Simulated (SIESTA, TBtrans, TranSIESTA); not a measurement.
# V chain with one Se atom in line: electron transport, part 2 of 3

A study of how the conductance of V chain with one Se atom in line changes with the level of theory. The current runs along the third cell vector; the first and last atoms are layers of the leads.

SIESTA 5.4.2, TranSIESTA 5.4.2 and TBtrans 5.4.2; PBE, numerical atomic orbitals (DZP), PseudoDojo norm-conserving files converted to PSML; other levels are named step by step (the session's first sound run).

So far. Step 2 (One principal layer of the lead): SIESTA lists orbital radii in bohr. The longest on the lead's atoms, 7.34 bohr, is 3.88 Å, so two such orbitals overlap up to 7.77 Å; the nearest atoms of layers two apart are 11.00 Å apart. The projectors of the pseudopotentials let the Hamiltonian reach a little farther than the overlap. Step 3 (Self-consistent junction, 0 V, case PBE, DZP): The open region is not held to a fixed charge; it ends 0.047 electron under neutrality, which can shift levels.

## Step 4: T(E) at 0 V, case PBE, DZP

This step: PBE, numerical atomic orbitals (DZP), PseudoDojo norm-conserving files converted to PSML; open system by non-equilibrium Green functions (TBtrans 5.4.2).

With the Hamiltonian fixed, the transmission follows on an energy grid along the real axis; no further self-consistency is needed.

File TBT.fdf:

```
TS.Voltage 0 eV
%block TBT.k
  1 0 0 0.0
  0 1 0 0.0
  0 0 1 0.0
%endblock TBT.k
%block TBT.Contour.line
  from -2.0125 eV to 2.0125 eV
  delta 0.025 eV
  method mid-rule
%endblock TBT.Contour.line
TBT.T.Bulk true
TBT.DOS.Gf true
TBT.T.Eig 3
TBT.Elecs.Eta 0.0001 eV
TBT.DOS.A true
TBT.Current.Orb true
%include DEV.fdf
```

Run with:

```
OMP_NUM_THREADS=1 mpirun -n 4 tbtrans TBT.fdf > dzp.tbt0.out
```

Output:

```text
[set-up: chosen lines alone; mixer, timer, moment and ruler lines and repeats of a warning are left out throughout]
                           *  WELCOME TO TBtrans  *
reinit: Reading from file TBT.fdf
reinit: System Label: DEV
tbt: Number of transport k-points = 1
tbt: Electronic temperature (reference)             =  300.0000 K
tbt: No applied bias
tbt:           >> Electrodes <<
tbt: >> Left
tbt:   Chemical shift                               =    0.000000 eV
tbt:   Electronic temperature                       =  300.000000 K
tbt:   Electrode self-energy imaginary Eta          =  0.1000E-03 eV
tbt: >> Right
tbt:   Chemical shift                               =    0.000000 eV
tbt:   Electronic temperature                       =  300.000000 K
tbt:   Electrode self-energy imaginary Eta          =  0.1000E-03 eV
ts:              >> TBtrans contour <<
 Left principal cell is perfect!
 Right principal cell is perfect!
Region (5): [A]-device
  [ 5 -- 9 ]
  [ 1 -- 4 ]
  [ 5 -- 8 ]
  [ 10 -- 13 ]
  [ 6 -- 9 ]
Region (2): [TRI] device region
tbt: [memory] sum of electrode and sparse: 1.208 MB
tbt: Estimated file size of DEV.TBT_UP.nc: 4.510 MB
[...]
Currents (ensure entire Fermi function window):
Left -> Right, V [V] / I [A]:  0.00000     V /  0.00000     A
Left -> Right, V [V] / P [W]:  0.00000     V /  0.00000     W
[...]
tbt: Estimated file size of DEV.TBT_DN.nc: 4.510 MB
[...]
Currents (ensure entire Fermi function window):
Left -> Right, V [V] / I [A]:  0.00000     V /  0.00000     A
Left -> Right, V [V] / P [W]:  0.00000     V /  0.00000     W
```

Elapsed: 4.2 s, on 4 MPI ranks of Arm Neoverse V2, shared host; peak memory 0.2 GiB.

Numbers from this step:

```
transmission of spin up   : 0.9771
transmission of spin down : 0.1762
open channels, spin up    : 5.996
open channels, spin down  : 3.998
conductance               : 0.5774 G₀
thermopower               : 2.641 μV/K
```

Each spin. Transmission against energy, zero at the Fermi level:

```tsv
energy (eV)	up	down
-2.000	0.394	0.100
-1.900	0.651	0.0869
-1.800	1.23	0.0765
-1.700	1.96	0.0683
-1.600	2.34	0.0616
-1.500	2.50	0.0559
-1.400	2.60	0.0509
-1.300	2.67	0.0462
-1.250	2.68	0.0440
-1.200	2.66	0.0421
-1.100	2.57	0.0470
-1.000	2.40	0.0498
-0.900	2.17	0.0379
-0.800	1.94	0.491
-0.700	1.72	0.213
-0.600	1.54	0.176
-0.500	1.42	0.163
-0.400	1.31	0.158
-0.300	1.20	0.158
-0.200	1.11	0.161
-0.100	1.03	0.167
0.000	0.977	0.176
0.100	0.930	0.189
0.200	0.891	0.206
0.300	0.857	0.231
0.400	0.829	0.265
0.500	0.803	0.316
0.600	0.779	0.393
0.700	0.763	0.513
0.800	0.738	0.694
0.900	0.662	0.936
1.000	0.370	1.17
1.075	0.356	1.25
1.100	0.352	1.24
1.200	0.336	1.01
1.300	0.320	0.604
1.400	0.306	0.346
1.500	0.292	0.268
1.600	0.280	0.263
1.700	0.270	0.280
1.800	0.261	0.302
1.900	0.253	0.326
2.000	0.248	0.353
```

Mulliken DOS an atom, spin up over height of the atomic layer and energy from the Fermi level.

Ten even steps from '0' (0.02 states/eV) to '9' (3.77 states/eV), each cell a mean:
```
10001
10001
10001
10001
10001
10001
21012
31013
93039
74047
34043
15051
18081
89098
33033
12021
13031
23032
33033
33033
33033
11011
```
Columns: height of the atomic layer (Å) from 9.9 to 18.6; rows upwards: energy from the Fermi level (eV) from -2 to 2.

Mulliken DOS an atom, spin down over height of the atomic layer and energy from the Fermi level.

Ten even steps from '_' (0.01 states/eV) to '@' (1.49 states/eV), each cell a mean:
```
::--__--::
::--__--::
----__----
##++__++##
@@##__##@@
%%##__##%%
++**__**++
====__====
==--__--==
==::__::==
==::__::==
==..__..==
++..__..++
++..__..++
##..__..##
%%..__..%%
++______++
::______::
..______..
..______..
..______..
..______..
```
Columns: height of the atomic layer (Å) from 9.9 to 18.6; rows upwards: energy from the Fermi level (eV) from -2 to 2.

Each spin. The open channels of the lead by energy, zero at the Fermi level:

```tsv
energy (eV)	up	down
-2.000	2.99	1.000
-1.900	3.00	1.000
-1.800	3.99	1.000
-1.700	4.00	1.000
-1.600	4.00	1.000
-1.500	4.00	1.000
-1.400	4.00	1.000
-1.300	4.00	1.000
-1.200	4.00	1.000
-1.100	4.00	2.99
-1.000	4.00	3.00
-0.900	4.00	3.00
-0.800	4.00	3.98
-0.700	4.00	4.00
-0.600	5.99	4.00
-0.500	5.99	4.00
-0.400	5.99	4.00
-0.300	6.00	4.00
-0.200	6.00	4.00
-0.100	6.00	4.00
0.000	6.00	4.00
0.100	6.00	4.00
0.200	6.00	4.00
0.300	6.00	4.00
0.400	5.99	4.00
0.500	5.99	4.00
0.600	4.00	4.00
0.700	4.00	4.00
0.800	4.00	4.00
0.900	4.00	4.00
1.000	2.00	5.99
1.100	2.00	5.99
1.200	2.00	5.99
1.300	2.00	5.99
1.400	2.00	5.99
1.500	2.00	5.99
1.600	2.00	5.98
1.700	2.00	4.00
1.800	2.00	4.00
1.900	2.00	4.00
2.000	2.00	4.00
```

The density of states has structure finer than the step of the table below, so its rows give means over 0.1 eV, whole bins alone (the curve runs from -2 to 2 eV). Peaks (eV: height): up -1.62: 5.99, -0.50: 15.9, 0.42: 10.3; down -1.20: 1.07, -0.80: 4.29, 1.18: 5.51.

Each spin; device region. Density of states against energy, zero at the Fermi level; means over each step; values in states/eV:

```tsv
energy (eV)	up	down
-1.9	2.91	0.584
-1.8	4.62	0.549
-1.7	5.82	0.520
-1.6	5.97	0.496
-1.5	5.88	0.476
-1.4	5.69	0.461
-1.3	5.35	0.453
-1.2	4.94	0.741
-1.1	4.50	1.31
-1.0	4.04	1.96
-0.9	3.59	1.94
-0.8	3.18	3.56
-0.7	2.81	3.00
-0.6	8.09	2.55
-0.5	15.4	2.32
-0.4	12.2	2.17
-0.3	8.14	2.08
-0.2	6.06	2.01
-0.1	5.41	1.97
0.0	5.62	1.96
0.1	6.43	1.97
0.2	7.65	2.00
0.3	9.04	2.07
0.4	10.1	2.19
0.5	9.46	2.36
0.6	3.79	2.65
0.7	2.54	3.00
0.8	2.68	3.39
0.9	2.68	3.90
1.0	1.59	4.75
1.1	1.35	5.38
1.2	1.43	5.43
1.3	1.51	4.76
1.4	1.60	3.70
1.5	1.69	2.83
1.6	1.78	2.14
1.7	1.82	1.94
1.8	1.86	1.94
1.9	1.85	1.92
```

Table of eigenchannel transmission by energy, zero at the Fermi level:

```tsv
energy (eV)	channel 1 up	channel 2 up	channel 3 up	channel 1 down	channel 2 down	channel 3 down
-2.0000	0.352	0.0214	0.0214	0.100	6.1e-13	6.1e-13
-1.7500	0.643	0.643	0.338	0.0722	3.2e-12	3.2e-12
-1.5000	0.994	0.994	0.509	0.0559	5.9e-11	5.9e-11
-1.2500	0.984	0.984	0.703	0.0440	1.3e-7	1.3e-7
-1.0000	0.826	0.826	0.743	0.0303	0.00975	0.00975
-0.7500	0.720	0.551	0.551	0.250	0.00908	0.00908
-0.5000	0.679	0.351	0.351	0.143	0.0100	0.0100
-0.2500	0.631	0.244	0.244	0.133	0.0130	0.0130
0.0000	0.577	0.190	0.190	0.137	0.0196	0.0196
0.2500	0.522	0.167	0.167	0.147	0.0351	0.0351
0.5000	0.467	0.163	0.163	0.162	0.0766	0.0766
0.7500	0.415	0.168	0.168	0.207	0.207	0.179
1.0000	0.367	0.00288	1.2e-7	0.483	0.483	0.197
1.2500	0.324	0.00343	2.7e-9	0.292	0.292	0.210
1.5000	0.288	0.00401	2.4e-8	0.223	0.0258	0.00949
1.7500	0.261	0.00423	2.0e-9	0.252	0.0382	6.3e-6
2.0000	0.245	0.00319	4.9e-10	0.314	0.0389	1.6e-5
```

The conductance is 0.577 G0. The largest eigenchannels at the Fermi level pass 0.58, 0.19, 0.19, 0.14, 0.020 and 0.020. By hand: With G0 = 2e²/h = 77.48 µS, G = 0.577 × 77.48 µS = 44.7 µS, a resistance of 22.4 kΩ. Mott's formula S = −(π²k²T/3e) d ln T/dE has the factor 7.33 µV/K × eV at 300 K; T(−0.05 eV) = 1.176 and T(+0.05 eV) = 1.134 give a slope of -0.358 per eV and S ≈ 2.63 µV/K, against 2.64 from the full integral.

## Step 5: The junction at zero bias

This step: PBE, numerical atomic orbitals (DZP), PseudoDojo norm-conserving files converted to PSML; periodic run of the junction (SIESTA 5.4.2).

Changed here: periodic cell. A periodic run needs no contour and no self-energies in its cycle; at zero bias it agrees with the open one where the leads screen well.

File DEV.fdf:

```
SystemLabel DEV
NumberOfAtoms 13
NumberOfSpecies 2
%block ChemicalSpeciesLabel
  1 23 V
  2 34 Se
%endblock ChemicalSpeciesLabel
LatticeConstant 1.0 Ang
%block LatticeVectors
  9.000000 0.000000 0.000000
  0.000000 9.000000 0.000000
  0.000000 0.000000 28.534400
%endblock LatticeVectors
AtomicCoordinatesFormat Ang
%block AtomicCoordinatesAndAtomicSpecies
  4.500000 4.500000 1.100000 1
  4.500000 4.500000 3.300000 1
  4.500000 4.500000 5.500000 1
  4.500000 4.500000 7.700000 1
  4.500000 4.500000 9.900000 1
  4.500000 4.500000 12.100000 1
  4.500000 4.500000 14.267200 2
  4.500000 4.500000 16.434400 1
  4.500000 4.500000 18.634400 1
  4.500000 4.500000 20.834400 1
  4.500000 4.500000 23.034400 1
  4.500000 4.500000 25.234400 1
  4.500000 4.500000 27.434400 1
%endblock AtomicCoordinatesAndAtomicSpecies
%block DM.InitSpin
  1 2.00
  2 2.00
  3 2.00
  4 2.00
  5 2.00
  6 2.00
  8 2.00
  9 2.00
  10 2.00
  11 2.00
  12 2.00
  13 2.00
%endblock DM.InitSpin
XC.Functional GGA
XC.Authors PBE
PAO.BasisSize DZP
PAO.EnergyShift 0.01 Ry
PAO.SplitNorm 0.15
Mesh.Cutoff 300 Ry
ElectronicTemperature 300 K
Spin polarized
MaxSCFIterations 200
SCF.MustConverge true
SCF.DM.Tolerance 0.0001
SCF.H.Tolerance 0.001 eV
SCF.Mixer.Method Pulay
SCF.Mixer.Weight 0.05
SCF.Mixer.History 10
WriteMullikenPop 1
%block kgrid.MonkhorstPack
  1 0 0 0.0
  0 1 0 0.0
  0 0 6 0.0
%endblock kgrid.MonkhorstPack
%block TS.Elecs
  Left
  Right
%endblock TS.Elecs
%block TS.Elec.Left
  HS ELEC.TSHS
  DM-init bulk
  chemical-potential Left
  semi-inf-direction -A3
  electrode-position 1
  bulk true
  Eta 0.0001 eV
  Out-of-core true
  tbt.Out-of-core false
%endblock TS.Elec.Left
%block TS.Elec.Right
  HS ELEC.TSHS
  DM-init bulk
  chemical-potential Right
  semi-inf-direction +A3
  electrode-position end -1
  bulk true
  Eta 0.0001 eV
  Out-of-core true
  tbt.Out-of-core false
%endblock TS.Elec.Right
%block TS.ChemPots
  Left
  Right
%endblock TS.ChemPots
%block TS.ChemPot.Left
  mu V/2
  contour.eq
    begin
      C-Left
      T-Left
    end
%endblock TS.ChemPot.Left
%block TS.Contour.C-Left
  part circle
  from -90.0 eV + V/2 to -10 kT + V/2
  points 40
  method g-legendre
%endblock TS.Contour.C-Left
%block TS.Contour.T-Left
  part tail
  from prev to inf
  points 10
  method g-fermi
%endblock TS.Contour.T-Left
%block TS.ChemPot.Right
  mu -V/2
  contour.eq
    begin
      C-Right
      T-Right
    end
%endblock TS.ChemPot.Right
%block TS.Contour.C-Right
  part circle
  from -90.0 eV - V/2 to -10 kT - V/2
  points 40
  method g-legendre
%endblock TS.Contour.C-Right
%block TS.Contour.T-Right
  part tail
  from prev to inf
  points 10
  method g-fermi
%endblock TS.Contour.T-Right
TS.Elecs.Neglect.Principal true
TS.Contours.Eq.Pole 2.5 eV
%block TS.Contours.nEq
  neq
%endblock TS.Contours.nEq
%block TS.Contour.nEq.neq
  part line
  from -|V|/2 - 5 kT to |V|/2 + 5 kT
  delta 0.02 eV
  method mid-rule
%endblock TS.Contour.nEq.neq
SaveElectrostaticPotential true
DM.UseSaveDM true
SolutionMethod diagon
TS.HS.Save true
```

Run with:

```
OMP_NUM_THREADS=1 mpirun -n 4 siesta DEV.fdf > periodic.scf0.out
```

Output:

```text
[set-up: chosen lines alone; mixer, timer, moment and ruler lines and repeats of a warning are left out throughout]
                           *  WELCOME TO SIESTA  *
reinit: Reading from file DEV.fdf
reinit: System Label: DEV
Semicore shell(s) with  8 electrons included in the valence for V
Semicore shell(s) with 10 electrons included in the valence for Se
# WARNING: This information might be incomplete!
siesta: System type = chain
initatomlists: Number of atoms, orbitals, and projectors:     13   246   234
redata: Spin configuration                          = collinear
redata: Mesh Cutoff                                 =   300.0000 Ry
redata: Max. number of SCF Iter                     =      200
Total number of electrons:   172.000000
siesta: k-grid: Number of k-points = 4
Attempting to read DM from file... Failed...
InitMesh: MESH = 96 x 96 x 300 = 2764800
InitMesh: Mesh cutoff (required, used) =   300.000   305.497 Ry
[...]
iscf     Eharris(eV)        E_KS(eV)     FreeEng(eV)     dDmax    Ef(eV) dHmax(eV)
   scf:    1   -27237.026766   -27312.969859   -27313.016551  0.687819 -3.499341 21.208769
   scf:    2   -26972.166488   -27236.387706   -27236.429481  0.897827 -3.491924 40.904053
   scf:    3   -27340.448607   -27328.138889   -27328.185891  0.342602 -3.550165  6.817018
   scf:    4   -27332.674680   -27332.081433   -27332.131902  0.131420 -3.547416  3.796229
   scf:    5   -27332.979765   -27332.586800   -27332.643030  0.017902 -3.557478  2.759070
[... further lines left out ...]
   scf:  196   -27335.004498   -27335.002183   -27335.069951  0.026373 -3.132204  0.071187
   scf:  197   -27335.004355   -27335.002365   -27335.068690  0.015942 -3.128564  0.096324
   scf:  198   -27335.003612   -27335.002449   -27335.069744  0.015324 -3.132081  0.058308
   scf:  199   -27335.003041   -27335.002584   -27335.070321  0.006690 -3.133967  0.046377
   scf:  200   -27335.002155   -27335.002009   -27335.069148  0.013763 -3.130643  0.081989
SCF_NOT_CONV: SCF did not converge in maximum number of steps (required).
[...]
Stopping Program from Node:    0
```

It took 3.1 min on 4 MPI ranks; peak memory 1.2 GiB.

No converged result was reached; the numbers in the log don't describe the system.

The cycle did not settle within its cap; gentler mixing or a higher electronic temperature are the usual first tries.

## Step 6: The junction at zero bias, case two zetas on s and p semicore shells

This step: PBE, numerical atomic orbitals (DZP), PseudoDojo norm-conserving files converted to PSML; open system by non-equilibrium Green functions (TranSIESTA 5.4.2).

Changed here: two zetas on s and p semicore shells. A second zeta on the semicore shells lowers the energy and can shift d bands. The electrode was run again at this level first.

DEV.fdf: that of step 5 with these lines changed.

```diff
@@ -53,4 +53,6 @@
 SCF.MustConverge true
-SCF.DM.Tolerance 0.0001
-SCF.H.Tolerance 0.001 eV
+SCF.DM.Tolerance 0.002
+SCF.H.Tolerance 0.03 eV
+TS.SCF.DM.Tolerance 0.0001
+TS.SCF.H.Tolerance 2.205e-04 Ry
 SCF.Mixer.Method Pulay
@@ -59,2 +61,13 @@
 WriteMullikenPop 1
+%block PAO.Basis
+V 4
+  n=3 0 2
+    0.0 0.0
+  n=4 0 2 P 1
+    0.0 0.0
+  n=3 1 2
+    0.0 0.0
+  n=3 2 2
+    0.0 0.0
+%endblock PAO.Basis
 %block kgrid.MonkhorstPack
@@ -147,3 +160,5 @@
 DM.UseSaveDM true
-SolutionMethod diagon
-TS.HS.Save true
+SolutionMethod transiesta
+TS.Voltage 0 eV
+TS.SCF.dQ.Converge false
+TS.Contours.nEq.Eta 0.005 eV
```

Run with:

```
OMP_NUM_THREADS=1 mpirun -n 4 siesta DEV.fdf > semicore.scf0.out
```

Output:

```text
[...]
initatomlists: Number of atoms, orbitals, and projectors:     13   294   234
siesta: k-grid: Number of k-points = 4
ts: Voltage                                         =    0.0000 Volts
Attempting to read DM, EDM from TSDE file... Failed...
Attempting to read DM from file... Failed...
InitMesh: MESH = 96 x 96 x 300 = 2764800
[...]
iscf     Eharris(eV)        E_KS(eV)     FreeEng(eV)     dDmax    Ef(eV) dHmax(eV)
[...]
ts-scf:   40   -34197.622387   -34197.612005   -34197.612005  0.000417 -3.206723  0.005554
[...]
ts-q:    68.049    51.033     0.413    51.033     0.414 -0.914E-01  0.187E+02
ts-scf:   43   -34197.625605   -34197.624748   -34197.624748  0.000086 -3.206723  0.001114
[...]
SCF Convergence by DM+H criterion
max |DM_out - DM_in|         :     0.0000863892
max |H_out - H_in|      (eV) :     0.0011144613
     Q(TS) - Q(dev)          :    -0.0914189236
SCF cycle converged after 43 iterations
Total charge                  [Q]  :     95.30794     76.60065    171.90858
Excess charge                [dQ]  : -9.14189E-02
siesta:         Total =  -27331.045839
siesta:         Fermi =      -3.206723
dhscf: Vacuum level (max, mean) =    0.214619   -0.174566 eV
Job completed
```

Wall time 79 s (4 MPI ranks); peak memory 1.2 GiB.

Mulliken moment by atom:

```tsv
atom	Mulliken moment (μB)
V1	1.62
V2	1.62
V3	1.59
V4	1.30
V5	0.10
V6	3.19
Se7	-0.12
V8	3.19
V9	0.10
V10	1.30
V11	1.59
V12	1.62
V13	1.62
```

The open region is not held to a fixed charge; it ends 0.091 electron under neutrality, which can shift levels. The largest force on an atom between the electrode layers and over 3 Å from them is 4.5 eV/Å, so this geometry lies far from its minimum at this level.

## Step 7: T(E) at 0 V, case two zetas on s and p semicore shells

This step: PBE, numerical atomic orbitals (DZP), PseudoDojo norm-conserving files converted to PSML; open system by non-equilibrium Green functions (TBtrans 5.4.2).

TBT.fdf is that of step 4.

Run with:

```
OMP_NUM_THREADS=1 mpirun -n 4 tbtrans TBT.fdf > semicore.tbt0.out
```

Output:

```text
[set-up: chosen lines alone; mixer, timer, moment and ruler lines and repeats of a warning are left out throughout]
                           *  WELCOME TO TBtrans  *
reinit: Reading from file TBT.fdf
reinit: System Label: DEV
tbt: Number of transport k-points = 1
tbt: Electronic temperature (reference)             =  300.0000 K
tbt: No applied bias
tbt:           >> Electrodes <<
tbt: >> Left
tbt:   Chemical shift                               =    0.000000 eV
tbt:   Electronic temperature                       =  300.000000 K
[...]
Left principal cell is perfect!
 Right principal cell is perfect!
Region (5): [A]-device
  [ 5 -- 9 ]
  [ 1 -- 4 ]
  [ 5 -- 8 ]
  [ 10 -- 13 ]
  [ 6 -- 9 ]
Region (2): [TRI] device region
tbt: [memory] sum of electrode and sparse: 1.543 MB
tbt: Estimated file size of DEV.TBT_UP.nc: 5.558 MB
[...]
Currents (ensure entire Fermi function window):
Left -> Right, V [V] / I [A]:  0.00000     V /  0.00000     A
Left -> Right, V [V] / P [W]:  0.00000     V /  0.00000     W
[...]
tbt: Estimated file size of DEV.TBT_DN.nc: 5.558 MB
[...]
Currents (ensure entire Fermi function window):
Left -> Right, V [V] / I [A]:  0.00000     V /  0.00000     A
Left -> Right, V [V] / P [W]:  0.00000     V /  0.00000     W
```

Run time: 6.7 s. Hardware: 4 MPI ranks; peak memory 0.21 GiB.

Each spin. Transmission against energy, zero at the Fermi level:

```tsv
energy (eV)	up	down
-2.000	0.421	0.0374
-1.900	0.855	0.0329
-1.800	1.65	0.0294
-1.700	2.26	0.0265
-1.600	2.46	0.0242
-1.500	2.57	0.0221
-1.400	2.66	0.0200
-1.300	2.69	0.0186
-1.200	2.62	0.0154
-1.100	2.46	0.0140
-1.000	2.23	0.0114
-0.900	1.98	0.617
-0.875	1.92	0.880
-0.800	1.74	0.113
-0.700	1.55	0.109
-0.600	1.41	0.103
-0.500	1.32	0.101
-0.400	1.20	0.102
-0.300	1.11	0.106
-0.200	1.04	0.112
-0.100	0.977	0.121
0.000	0.928	0.133
0.100	0.886	0.149
0.200	0.849	0.172
0.300	0.817	0.205
0.400	0.787	0.256
0.500	0.760	0.342
0.600	0.737	0.493
0.700	0.718	0.758
0.800	0.688	1.15
0.900	0.613	1.47
0.950	0.511	1.50
1.000	0.359	1.42
1.100	0.341	0.918
1.200	0.323	0.462
1.300	0.307	0.302
1.400	0.292	0.269
1.500	0.278	0.272
1.600	0.266	0.286
1.700	0.255	0.309
1.800	0.246	0.338
1.900	0.238	0.373
2.000	0.232	0.413
```

The conductance is 0.531 G0, 8.1 % under that of the case PBE, DZP. The largest eigenchannels at the Fermi level pass 0.58, 0.16, 0.16, 0.10, 0.015 and 0.015.

## Step 8: Self-consistent junction, 0 V, case basis DZ

This step: PBE, numerical atomic orbitals (DZ), PseudoDojo norm-conserving files converted to PSML; open system by non-equilibrium Green functions (TranSIESTA 5.4.2).

Changed here: basis DZ. A smaller basis is cheaper as a rule and a larger one more complete; the conductance shows what that is worth. The electrode was run again at this level first.

DEV.fdf: that of step 6 with these lines changed.

```diff
@@ -45,3 +45,3 @@
 XC.Authors PBE
-PAO.BasisSize DZP
+PAO.BasisSize DZ
 PAO.EnergyShift 0.01 Ry
@@ -61,13 +61,2 @@
 WriteMullikenPop 1
-%block PAO.Basis
-V 4
-  n=3 0 2
-    0.0 0.0
-  n=4 0 2 P 1
-    0.0 0.0
-  n=3 1 2
-    0.0 0.0
-  n=3 2 2
-    0.0 0.0
-%endblock PAO.Basis
 %block kgrid.MonkhorstPack
```

Run with:

```
OMP_NUM_THREADS=1 mpirun -n 4 siesta DEV.fdf > dz.scf0.out
```

Output:

```text
[...]
initatomlists: Number of atoms, orbitals, and projectors:     13   205   234
siesta: k-grid: Number of k-points = 4
ts: Voltage                                         =    0.0000 Volts
Attempting to read DM, EDM from TSDE file... Failed...
Attempting to read DM from file... Failed...
InitMesh: MESH = 96 x 96 x 300 = 2764800
[...]
iscf     Eharris(eV)        E_KS(eV)     FreeEng(eV)     dDmax    Ef(eV) dHmax(eV)
[...]
ts-scf:   19   -34246.360709   -34246.360764   -34246.360764  0.000289 -2.283394  0.002927
[...]
ts-q:    67.625    51.382     0.499    51.382     0.499  0.562E-02  0.203E+02
ts-scf:   22   -34246.361728   -34246.361393   -34246.361393  0.000077 -2.283394  0.002281
[...]
SCF Convergence by DM+H criterion
max |DM_out - DM_in|         :     0.0000769424
max |H_out - H_in|      (eV) :     0.0022813832
     Q(TS) - Q(dev)          :     0.0056151228
SCF cycle converged after 22 iterations
Total charge                  [Q]  :     96.12929     75.87633    172.00562
Excess charge                [dQ]  :  5.61512E-03
siesta:         Total =  -27321.823827
siesta:         Fermi =      -2.283394
dhscf: Vacuum level (max, mean) =    0.473999   -0.050052 eV
Job completed
```

The job ended after 38 s (4 MPI ranks; peak memory 1.2 GiB).

Mulliken moment by atom:

```tsv
atom	Mulliken moment (μB)
V1	1.65
V2	1.65
V3	1.66
V4	1.62
V5	0.72
V6	2.90
Se7	-0.15
V8	2.90
V9	0.72
V10	1.62
V11	1.66
V12	1.65
V13	1.65
```

The open region is not held to a fixed charge; it ends 0.0056 electron over neutrality, which is small. The largest force on an atom between the electrode layers and over 3 Å from them is 4.3 eV/Å, so this geometry lies far from its minimum at this level.

(Continued in part 3 of 3.)

[Logs are printed without paths, hosts, clocks, repeated set-up lines and the standing remarks that a program may print on its own settings, such as how far it seeks lower states.]

[Hosts, paths, dates, database ids (printed as entryN), source tags and the programs' standing remarks are cut or masked in the printed files.]

[The hand estimate by Mott's formula is printed only where it lies within 25 % of the full integral.]
